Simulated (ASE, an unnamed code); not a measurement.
# Hcp Mg, size series (150 atoms): support functions against a reference

Aim: test how closely localised support functions follow the reference on hcp Mg, size series (150 atoms), and at what cost. A setting counts as converged where the r.m.s. difference of forces stays under 1 % of the r.m.s. force.

Program: the unnamed code. Level of theory: Kohn-Sham DFT, PBE, PAW (set soft_2), plane waves. Results are calculated unless marked as measured.

## (1) The starting structure

The cell holds 150 atoms: 150 Mg. Its edges and angles: a = 16.045 Å, b = 16.045 Å, c = 15.633 Å, α = 90.0°, β = 90.0°, γ = 120.0°. It derives from Mg (hcp), repeated 5×5×3. Hcp Mg (a = 3.209 Å, c = 5.211 Å), 5 x 5 x 3 conventional cells; every coordinate displaced by a Gaussian of 0.03 Å.

What the set-up can't give: Only the Γ point is sampled, in a cell whose shortest periodic width is 14 Å.

## (2) Plane-wave single point

This run is the reference for what follows, at a cutoff of 420 eV.

The input, input.yaml:

```yaml
crystal:
  lattice:
    - [16.045, 0.0, 0.0]
    - [-8.0225, 13.89538, 0.0]
    - [0.0, 0.0, 15.633]
  atoms:
    - { symbol: Mg, position: [7.0e-05, 0.99631, 0.00072] }
    - { symbol: Mg, position: [0.06334, 0.1307, 0.16523] }
    - { symbol: Mg, position: [0.99906, 0.00231, 0.33212] }
    - { symbol: Mg, position: [0.067, 0.1318, 0.50116] }
    - { symbol: Mg, position: [0.99755, 0.99966, 0.66816] }
    - { symbol: Mg, position: [0.06817, 0.13216, 0.8357] }
    - { symbol: Mg, position: [0.00477, 0.20074, 0.99903] }
    - { symbol: Mg, position: [0.06171, 0.33293, 0.1661] }
    - { symbol: Mg, position: [0.99997, 0.20195, 0.33039] }
    - { symbol: Mg, position: [0.06643, 0.33212, 0.49992] }
    - { symbol: Mg, position: [0.00014, 0.19766, 0.66584] }
    - { symbol: Mg, position: [0.07094, 0.33593, 0.83352] }
    - { symbol: Mg, position: [0.00348, 0.40131, 0.99547] }
    - { symbol: Mg, position: [0.06638, 0.53319, 0.16681] }
    - { symbol: Mg, position: [0.00111, 0.39794, 0.33089] }
    - { symbol: Mg, position: [0.06842, 0.53374, 0.50091] }
    - { symbol: Mg, position: [0.00431, 0.40097, 0.66874] }
    - { symbol: Mg, position: [0.06818, 0.53355, 0.83264] }
    - { symbol: Mg, position: [0.99985, 0.60053, 0.99964] }
    - { symbol: Mg, position: [0.06694, 0.73035, 0.16636] }
    - { symbol: Mg, position: [0.00063, 0.60096, 0.33222] }
    - { symbol: Mg, position: [0.06617, 0.73091, 0.49859] }
    - { symbol: Mg, position: [0.00104, 0.60258, 0.66763] }
    - { symbol: Mg, position: [0.0633, 0.72944, 0.83833] }
    - { symbol: Mg, position: [0.00014, 0.80269, 0.0041] }
    - { symbol: Mg, position: [0.06623, 0.93213, 0.16851] }
    - { symbol: Mg, position: [0.00098, 0.79889, 0.33645] }
    - { symbol: Mg, position: [0.06529, 0.93256, 0.49954] }
    - { symbol: Mg, position: [0.99953, 0.80389, 0.66649] }
    - { symbol: Mg, position: [0.06707, 0.93287, 0.83658] }
    - { symbol: Mg, position: [0.20139, 0.00204, 0.99961] }
    - { symbol: Mg, position: [0.26993, 0.13385, 0.16453] }
    [... 112 atom lines left out ...]
    - { symbol: Mg, position: [0.79942, 0.80085, 0.9998] }
    - { symbol: Mg, position: [0.86635, 0.93446, 0.16363] }
    - { symbol: Mg, position: [0.80343, 0.80151, 0.33474] }
    - { symbol: Mg, position: [0.86358, 0.93274, 0.50096] }
    - { symbol: Mg, position: [0.8046, 0.80616, 0.66483] }
    - { symbol: Mg, position: [0.86942, 0.93839, 0.83462] }
kpoints:
  mp_grid: { grid: [1, 1, 1] }
hamiltonian:
  xc: pbe
scf:
  occupations: { method: fermi_dirac, width: 0.1 }
output:
  forces: true
  stress: true
  populations: intrinsic
  dos:
    method: { smearing: { sigma: 0.08 } }
    de: 0.1
    projected: { site_lists: { Mg: [Mg] } }
  eigenvalues: true
  write_density: true
  write_potential: true
  volumetric_format: npy
```

The run is started by

```bash
$ dft run input.yaml --threads 8 --pin off --max-ram 15872MiB --backend cpu --events-out ev --progress --plain --runs-dir out
```

Numbers of over 12 decimals in the logs are rounded to 6 here.

The log of the run:

```text
Engine: dft, aarch64-unknown-linux-gnu
Pseudopotentials: kind: paw
Pseudopotential: Mg, paw, valence charge 10, recommended cutoff 420 eV (normal), Mg.paw
Functional definition: PBE
  parameter kappa = 0.804
  parameter beta = 0.066725
  exchange = pbe_x(kappa = kappa, mu = beta*pi^2/3)
  correlation = pbe_c(beta = beta)
Crystal: 150 atoms, lattice volume = 3485.399 Å³
Basis set: ecut = 420 eV, 68201 PW (Γ), exchange–correlation on 216×216×216 points (8 copies of the dense FFT grid, shifted against one another)
Bands: 900, of which v1, the nominal top of the filled ones, is band 750 counted from 1 (749 counted from 0)
Symmetry: 1 space group operations
Space group: P1 (ITA 1), of the structure as read, at distance tolerance 1.5e-4 Å
k-points: 1
Non-local potential: Mg, projectors of the file, l = 0: 3, l = 1: 2, l = 2: 1
PAW form: soft (Blöchl's): semilocal exchange-correlation on the pseudo side does not see the compensation charge
PAW one-centre angular grid: Mg, 110 points (default); XC on 64 Gauss nodes
Initial density: superposition of atomic densities (neutral atoms: chi_scale 0, normalization atom), corrected by the library's trained network
Initial wavefunctions: pseudopotential atomic-orbital guess
Functional: x = pbe(κ = 0.804, μ = 0.219515), c = pbe(β = 0.066725)
SCF iter   1: F=—  HF=-288575.137445 eV  |F-HF|=—  |Δ(HF+E_count)|=         —  Δρ=1.68e-3  dr2=1.56e-1  ethr=1.77e-3  ⟨swp⟩=26.0  Hψ=7825  notcnv=0  defer=6
preconditioner: auto → Resta (q_TF=auto, 2.371 Å⁻¹)  ε∞=6.0  [insulator: Δε(μ)=0.611 eV  Ē_g=4.853 eV  σ=0.100 eV  W_gap=0.79  n_scr=766 (ndim 8)  ℏωp=10.9 eV  f_vac=0.000  D(μ)=19.79/eV (n_scr^D=70)  ε∞_Penn≈6.0]
SCF iter   2: F=—  HF=-288575.135053 eV  |F-HF|=—  |Δ(HF+E_count)|=   2.39e-3  Δρ=1.13e-3  dr2=6.72e-2  ethr=1.04e-5  ⟨swp⟩=2.0  Hψ=1167  notcnv=0  defer=6
SCF iter   3: F=—  HF=-288575.127546 eV  |F-HF|=—  |Δ(HF+E_count)|=   7.51e-3  Δρ=1.83e-4  dr2=2.67e-2  ethr=4.48e-6  ⟨swp⟩=2.0  Hψ=866  notcnv=0  defer=6
SCF iter   4: F=—  HF=-288575.126580 eV  |F-HF|=—  |Δ(HF+E_count)|=   9.66e-4  Δρ=9.01e-5  dr2=7.69e-3  ethr=1.78e-6  ⟨swp⟩=2.0  Hψ=869  notcnv=0  defer=6
SCF iter   5: F=—  HF=-288575.126283 eV  |F-HF|=—  |Δ(HF+E_count)|=   2.97e-4  Δρ=3.32e-5  dr2=3.74e-4  ethr=5.13e-7  ⟨swp⟩=2.0  Hψ=866  notcnv=0  defer=6
SCF iter   6: F=—  HF=-288575.126285 eV  |F-HF|=—  |Δ(HF+E_count)|=   1.15e-6  Δρ=1.38e-5  dr2=7.23e-5  ethr=2.49e-8  ⟨swp⟩=2.0  Hψ=891  notcnv=0  defer=6
SCF iter   7: F=—  HF=-288575.128151 eV  |F-HF|=—  |Δ(HF+E_count)|=   1.87e-3  Δρ=4.75e-6  dr2=1.20e-6  ethr=4.82e-9  ⟨swp⟩=2.0  Hψ=953  notcnv=0  defer=6
SCF iter   8: F=—  HF=-288575.128151 eV  |F-HF|=—  |Δ(HF+E_count)|=   6.00e-7  Δρ=1.99e-6  dr2=4.68e-6  ethr=8.01e-11  ⟨swp⟩=3.0  Hψ=1054  notcnv=0  defer=6
SCF iter   9: F=—  HF=-288575.128151 eV  |F-HF|=—  |Δ(HF+E_count)|=   1.77e-7  Δρ=8.09e-7  dr2=1.91e-7  ethr=8.01e-11  ⟨swp⟩=2.0  Hψ=923  notcnv=0  defer=6
SCF iter  10: F=-288575.128151 eV  HF=-288575.128151 eV  |F-HF|=9.60e-9  |Δ(HF+E_count)|=   5.12e-9  Δρ=2.74e-7  dr2=1.14e-8  ethr=6.67e-12  ⟨swp⟩=21.0  Hψ=6955  notcnv=0
SCF 1 converged in 10 iterations: F = -288575.128151 eV  dr2 = 1.14e-8
  greatest PAW one-centre occupation: 1.000 electrons in one spin orbital (limit 2), on the Mg atom at site 127 (counted from 0), in its partial waves of l = 0
SCF converged after 10 iterations
Free energy (F): -288575.128151 eV
Harris-Foulkes:  -288575.128151 eV  (|F-HF|=9.60e-9)
Internal energy: -288574.399565 eV  (E = F + TS)
E sigma→0 (E₀):  -288574.763858 eV
Entropy (-TS):   -0.728586 eV (-4.857 meV/atom)
Fermi energy:    5.542466 eV
--- Per-component energies (eV) ---
  E_band       = -53777.348183
  E_kinetic    = 11208.902390
  E_local      = -243895.649300  (includes V_loc(G=0)·N_el)
  E_nonlocal   = 14358.893046
  E_hartree    = 87146.588043
  E_xc         = -4255.181706
  E_vxc        = -5489.014310  (∫ρ·V_xc dr)
  E_paw        = -43884.562083  (= ΣΔE_a)
  E_vpaw       = -4253.653982  (= ΣTr[D̂ρ^β])
  E_aug_tail   = -0.000531  (compensation charges beyond the density's cutoff)
  E_ewald      = -109253.389424
  E_smearing   = -0.728586  (= −TS)
  E_closure    = -0.000000  (closes the sum)
  Σ components = -288575.128151   (vs F -288575.128151, Δ=0.00e0)
--- Forces (eV/Å), atoms counted from 1 ---
  atom   1  Mg    -0.07810561     0.11354094    -0.00232343
  atom   2  Mg     0.12016033     0.09413852     0.04237612
  atom   3  Mg     0.11094453    -0.07105011     0.06849978
  atom   4  Mg    -0.05744472     0.03247696    -0.05201336
  atom   5  Mg     0.13148988     0.08543673    -0.03126929
  atom   6  Mg    -0.04143382     0.05312632    -0.10090984
  atom   7  Mg    -0.19615493    -0.03486971     0.02826558
  atom   8  Mg     0.21770978     0.03895176    -0.07506409
  atom   9  Mg     0.04059918    -0.09750916     0.15003696
  atom  10  Mg    -0.03083997     0.00463285     0.01420262
  atom  11  Mg    -0.04703809     0.07981259     0.04899104
  atom  12  Mg    -0.03703209    -0.16453118    -0.03449480
  atom  13  Mg    -0.08785943    -0.04518879     0.15168627
  atom  14  Mg    -0.01892426    -0.03484930    -0.01030048
[...]
atom 149  Mg    -0.03229829    -0.25101555     0.08092598
  atom 150  Mg    -0.02062256    -0.17982856    -0.00232802
  max |Σ_I F_I| component: 2.52e-6 eV/Å
--- Stress (GPa, compression-positive) ---
       -0.548523       0.001975      -0.000667
        0.001975      -0.479932      -0.002908
       -0.000667      -0.002908       0.048489
  P = ⅓ Tr σ = -0.3267 GPa (-3.267 kbar)
--- Band table (eV) ---
  k-point 0: bands = ["-70.4882", "-70.4807", "-70.4794", "-70.4762", [... 884 levels ...], "8.8892", "8.8937", "8.8955", "8.8971", "8.9016", "8.9053", "8.9094", "8.9154", "8.9245", "9.0856", "9.0921", "9.1084"]
--- intrinsic populations: 150 sites ---
  site symbol       q [e]
     0     Mg      9.9350
     1     Mg      9.9049
     2     Mg      9.9376
[...]
149     Mg      9.9234
  spilling = 0.008104 (of n_electrons = 1500.000000)
```

Wall time 2 min (8 threads of Arm Neoverse V1, shared host); peak memory 6.4 GiB.

In the SCF lines HF is the Harris–Foulkes energy and dr2 the Hartree energy of the density residual, in eV; the loop may stop once dr2 is under the threshold and the program's other checks hold. Hψ counts applications of the Hamiltonian.

Numbers from this run:

```
free energy                             : -288575.1282 eV
free energy per atom                    : -1923.8342 eV/atom
SCF cycles                              : 10
pressure                                : -0.3267 GPa
r.m.s. force component                  : 0.08961 eV/Å
longest force                           : 0.2994 eV/Å
Fermi energy                            : 5.542 eV
levels partly filled by over 2 per cent : 6
spilling of the projection              : 0.008104
```

Length of the force by element:

```
element  coordination  atoms  mean length of the force (eV/Å)  spread   least   most
     Mg           all    150                            0.142  0.0621  0.0231  0.299
```

States in the cell by windows of 0.5 eV, zero at the Fermi level; the larger projections on atomic orbitals stand beside the total:

```
from (eV)  to (eV)  total  Mg s
      -10     -7.5    0.0   0.0
     -7.5       -7    0.1   0.1
       -7     -6.5    1.9   1.9
     -6.5       -6   15.6  15.6
       -6     -5.5   12.0  12.0
     -5.5       -5   12.3  12.3
       -5     -4.5   11.3  11.1
     -4.5       -4   12.3  11.8
       -4     -3.5   52.4  49.7
     -3.5       -3   24.0  21.4
       -3     -2.5    0.0   0.0
     -2.5       -2   24.0  19.4
       -2     -1.5   31.1  18.7
     -1.5       -1   53.8  25.8
       -1     -0.5   33.1  13.8
     -0.5        0   18.0   7.8
        0      0.5   11.7   1.1
      0.5        1   84.2  27.1
        1      1.5   12.1   0.1
      1.5        2   21.3   7.1
        2      2.5   26.9   3.3
      2.5        3   39.6   6.4
```

The curve was stored every 0.10 eV, coarse against its broadening of 0.08 eV, so these counts are rough.

The stored curve holds about 302 of the 1500 electrons; the rest, give or take the few that broadening carries across the Fermi level, lie in deeper levels below its range.

The levels nearest the highest filled one (over half full), pooled over k-points and spins:

```
level less the highest filled one (eV)  occupation
                               -0.0369        1.70
                               -0.0282        1.68
                               -0.0258        1.68
                               -0.0123        1.64
                               -0.0081        1.62
                                     0        1.60
                                 0.602       0.019
                                 0.614       0.017
                                 0.621       0.016
                                 0.628       0.015
                                 0.634       0.014
                                 0.649       0.012
```

Valence density in the ab plane at fractional z = 0.001, with atoms of Mg within 0.2 Å of it. It is the smooth field of the valence electrons, not physical close to the nuclei.

Ten steps, logarithmic in the rise over the least value, from '0' (0 e/Å³) to '9' (21 e/Å³), each cell a mean:
```
84000015873000037961000037851000048850000158
00000000000000001100000001000000001000000011
00000000000000000000000000000000000000000000
55200000244100000354100000353000001452000002
97200005997100016996100016995000038983000048
52000015761000015740000026740000046630000046
00000000000000000000000000000000000000000000
00000000000000000000000000000000000000000000
66200000465100001564100002563000002663000003
97200005996100027995000028984000038983000059
41000014641000025630000025520000025520000035
00000000000000000000000000000000000000000000
00000000000000000000000000000000000000000000
77300001576200002685100003775100004774000004
97200006996100017994000027984000048972000048
20000003420000013410000013310000023300000024
00000000000000000000000000000000000000000000
01100000001000000021000000011000000121000000
88400003786100005885000005885000016984000016
96100017984000037971000038972000048861000048
10000002210000001100000012100000011100000012
00000000000000000000000000000000000000000000
12100000133100000021000000131000000231000000
97300004897200005885000016984000027983000027
```
Columns run along a (16.0 Å), rows up along b (16.0 Å). Atoms in or near the plane, at fractional coordinates: Mg at (0.00, 0.00), Mg at (0.00, 0.20), Mg at (0.00, 0.40), Mg at (0.00, 0.60), Mg at (0.00, 0.80), Mg at (0.20, 0.00), Mg at (0.20, 0.20), Mg at (0.20, 0.40), Mg at (0.20, 0.60), Mg at (0.20, 0.80), Mg at (0.40, 0.00), Mg at (0.40, 0.20), Mg at (0.40, 0.40), Mg at (0.40, 0.60) and more.

Electrostatic potential energy in the ab plane at fractional z = 0.001, with atoms of Mg within 0.2 Å of it. With pseudopotentials it is smooth inside the atoms' cores, unlike the true potential.

Values in eV, 13 rows by 16 columns, each cell a mean:
```
-12   6 -10 -16   5  -7 -25   4  -1 -25   2   3 -24  -4   5 -20
 -2   5   6   0   4   6   0   1   6   2   0   6   3  -1   5   4
-37   4 -14 -48   1  -4 -51  -5   2 -46 -16   4 -38 -25   5 -26
  4   6  -1   1   6   2   0   6   4  -1   6   5  -2   5   6  -1
-21   3   3 -20   1   4 -19  -4   6 -15  -9   6  -8 -18   5  -2
-20   5 -15 -32   4  -7 -37   2  -1 -37  -3   4 -31 -12   5 -25
  3   5   5   3   5   5   4   4   5   4   4   6   4   3   6   5
-40   3  -7 -46  -1  -1 -46  -7   3 -39 -18   4 -30 -29   5 -16
 -1   6  -5  -6   6  -1  -9   6   2 -11   4   4 -10   2   6  -7
-10   3   5  -7   3   5 -10  -1   6  -4  -4   6  -1  -9   5   4
-36   4 -18 -42   3  -8 -44   0   0 -47  -9   4 -37 -19   5 -23
  5   6   2   4   6   4   4   6   5   3   5   6   3   5   6   3
-29   3  -3 -37  -1   2 -31  -4   4 -28 -12   5 -18 -23   5  -8
```
Columns run along a (16.0 Å; values clipped at the 3rd and 97th percentile), rows up along b (16.0 Å). Atoms in or near the plane, at fractional coordinates: Mg at (0.00, 0.00), Mg at (0.00, 0.20), Mg at (0.00, 0.40), Mg at (0.00, 0.60), Mg at (0.00, 0.80), Mg at (0.20, 0.00), Mg at (0.20, 0.20), Mg at (0.20, 0.40), Mg at (0.20, 0.60), Mg at (0.20, 0.80), Mg at (0.40, 0.00), Mg at (0.40, 0.20), Mg at (0.40, 0.40), Mg at (0.40, 0.60) and more.

## (3) Local order

Bonds and neighbours are counted at the geometry of the runs.

Density 1.74 g/cm³, 23.24 Å³ an atom.

Pair distribution function in bins of 0.2 Å:

| r (Å) | total |
| --- | --- |
| 3.00 | 0.08 |
| 3.20 | 10.65 |
| 3.40 | 0.10 |
| 3.60 | 0.00 |
| 3.80 | 0.00 |
| 4.00 | 0.00 |
| 4.20 | 0.00 |
| 4.40 | 0.69 |
| 4.60 | 2.01 |
| 4.80 | 0.00 |
| 5.00 | 0.00 |
| 5.20 | 0.67 |
| 5.40 | 0.58 |
| 5.60 | 4.82 |
| 5.80 | 0.00 |
| 6.00 | 0.95 |
| 6.20 | 2.03 |
| 6.40 | 1.30 |
| 6.60 | 0.03 |
| 6.80 | 0.00 |
| 7.00 | 0.11 |
| 7.20 | 2.04 |
| 7.40 | 0.01 |
| 7.60 | 1.85 |
| 7.80 | 0.82 |

Bonds by pair of elements; cutoffs follow the first minimum of g(r), held within bounds set by covalent radii, and pairs that aren't listed don't count as bonded:

| pair A-B | cutoff (Å) | bonds | mean length (Å) | spread (Å) | shortest (Å) | B about A | A about B |
| --- | --- | --- | --- | --- | --- | --- | --- |
| Mg-Mg | 3.68 | 900 | 3.20 | 0.042 | 3.08 | 12 | 12 |

How many atoms have how many bonded neighbours:

| element | mean | 12 |
| --- | --- | --- |
| Mg | 12 | 150 |

The first maximum of g(r) stands at about 3.20 Å. With the cutoffs above, all Mg atoms have 12 bonded neighbours.

[end of part 1 of 2]

[Logs are printed without paths, hosts, clocks, repeated set-up lines and the standing remarks that a program may print on its own settings, such as how far it seeks lower states.]

[Hosts, paths, dates, database ids (printed as entryN), source tags and the programs' standing remarks are cut or masked in the printed files.]
